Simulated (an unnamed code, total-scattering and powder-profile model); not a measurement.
# One structure, several PDFs: ScAlNi₃

Space group Pm-3m (no. 221), a = 4.2348 Å.

```
site  atom    x    y    z
  3c    Ni  1/2  1/2    0
  1a    Sc    0    0    0
  1b    Al  1/2  1/2  1/2
```

A made-up structure: cell and coordinates come from a PBEsol relaxation of a made-up starting structure.

G(r) = 4πr[ρ(r) − ρ₀] is calculated in real space: each pair gives a Gaussian of variance (Ui + Uj)(1 − δ₂/r² + Qbroad²r²) and weight bi bj/⟨b⟩², damped by exp(−(Qdamp r)²/2) and cut at Qmax. Base settings: X-ray weights (bi = Z), Uiso Ni 0.0119, Sc 0.0121, Al 0.0139 Å², Qmax 24 Å⁻¹, Qdamp 0.04 Å⁻¹, Qbroad 0 Å⁻¹, δ₂ 2.5 Å², r up to 15.0 Å.

Maxima of clear prominence from the shortest distance on (24 at most), r in Å (G in Å⁻²): 2.11 (1.0), 2.99 (9.4), 4.23 (0.7), 5.18 (7.9), 6.00 (0.9), 6.69 (4.2), 7.91 (9.1), 8.96 (4.1), 9.50 (0.8), 10.79 (8.9), 11.56 (3.0), 12.35 (2.4), 13.04 (4.4), 13.66 (2.0), 14.29 (0.2).

Change: Uiso to Ni 0.0238, Sc 0.0242, Al 0.0278.

Maxima: 2.11 (0.2), 2.99 (6.0), 4.25 (-0.4), 5.17 (4.6), 6.67 (2.2), 7.90 (5.1), 8.97 (2.1), 10.76 (5.1), 11.56 (0.5), 12.40 (0.9), 13.02 (2.3), 13.64 (0.7). Against the base, the maximum nearest 2.11 Å goes from 1.0 to 0.2 Å⁻² (shells may merge or split there), the r.m.s. of G beyond 10.5 Å goes from 3.16 to 1.91 and the largest change of G is -4.0 Å⁻², at 7.9 Å. Widths go as √(Ui + Uj), so peaks sink and close shells merge.

Change: Uiso to Ni 0.0476, Sc 0.0484, Al 0.0556.

Maxima: 2.10 (-0.3), 2.99 (3.5), 5.13 (2.6), 6.62 (0.9), 7.88 (2.4), 9.04 (0.9), 10.74 (2.6), 13.01 (1.4). Against the base, the maximum nearest 2.11 Å goes from 1.0 to -0.3 Å⁻² (shells may merge or split there), the r.m.s. of G beyond 10.5 Å goes from 3.16 to 1.19 and the largest change of G is -6.6 Å⁻², at 7.9 Å. Widths go as √(Ui + Uj), so peaks sink and close shells merge.

Measured cost of a run of the study that this comes from (unnamed code, cell relaxation, PBEsol, spin-polarised, ScAlNi3, 5 atoms, k-mesh 7×7×7, cutoff 420 eV): 15 s on 4 threads of Arm Neoverse V2, shared host.

[Logs are printed without paths, hosts, clocks, repeated set-up lines and the standing remarks that a program may print on its own settings, such as how far it seeks lower states.]

[A formula made up here can match a known compound.]
